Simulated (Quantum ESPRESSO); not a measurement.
# AlP, zinc blende: band edges under a change of volume

How fast do the gaps move when the cell is scaled evenly?

Calculated with Quantum ESPRESSO 7.5, PBEsol, GBRV 1.5 ultrasoft potentials, cutoff 680 eV, Fermi–Dirac smearing 0.02 eV, k-mesh 9×9×9, no spin polarisation, no spin-orbit coupling.

Reference cell, relaxed at zero pressure with PBEsol (F-43m): a = 3.8662 Å, b = 3.8662 Å, c = 3.8662 Å, α = 60.00°, β = 60.00°, γ = 60.00°.

```csv
atom,x,y,z
P,0.7500,0.7500,0.7500
Al,0.0000,0.0000,0.0000
```

Levels are read on the k-mesh and along lines from Γ to X = (0.5, 0, 0.5), L = (0.5, 0.5, 0.5), K = (0.375, 0.375, 0.75) and W = (0.5, 0.25, 0.75) in the reciprocal basis of this cell (the letters only name these points), and count from the highest filled level.

```
ln(V/V0)  gap (eV)  direct gap at Γ (eV)  lowest empty at X (eV)  lowest empty at K (eV)  lowest empty at L (eV)
 −0.0619     1.323                 3.656                   1.323                   2.257                   2.919
 −0.0408     1.368                 3.476                   1.368                   2.279                   2.841
 −0.0202     1.410                 3.302                   1.410                   2.298                   2.765
  0.0000     1.450                 3.132                   1.450                   2.316                   2.691
  0.0198     1.488                 2.968                   1.488                   2.332                   2.618
  0.0583     1.557                 2.653                   1.557                   2.359                   2.477
```

**Question.** Fit the direct gap at Γ and give it at ln(V/V0) = 0.0392, a row left out above.

A straight line through the 6 rows: the means are −0.007467 for ln(V/V0) and 3.1978 for the level, Σ(Δx)² = 0.009361 and ΣΔxΔy = −0.07813, so the slope is −0.07813/0.009361 = −8.3464 and the intercept 3.1978 − (−8.3464)(−0.007467) = 3.1355.

The slope is the volume deformation potential of this gap, −8.35 eV, as a mean over the range. The line gives 2.808 eV. The run itself gives 2.808 eV, so the estimate misses by 0.000 eV; the fitted rows themselves lie up to 0.004 eV off the law.

The gap lies below the direct one at Γ in every row. Semilocal functionals give gaps that are too small, and the error differs from valley to valley, so the order of close valleys can be wrong too.

Measured cost of this study's runs, whether or not they are used above (Quantum ESPRESSO's pw.x, PBEsol, AlP, 2 atoms, k-mesh 9×9×9, cutoff 680.3 eV), all on 4 MPI ranks of Arm Neoverse V2, shared host:

| run | runs | wall time |
| --- | --- | --- |
| cell relaxation | 1 | 7.8 s |
| relaxation of atoms, bands at fixed density and linear response | 7 | 25 to 28 s each |

[Logs are printed without paths, hosts, clocks, repeated set-up lines and the standing remarks that a program may print on its own settings, such as how far it seeks lower states.]
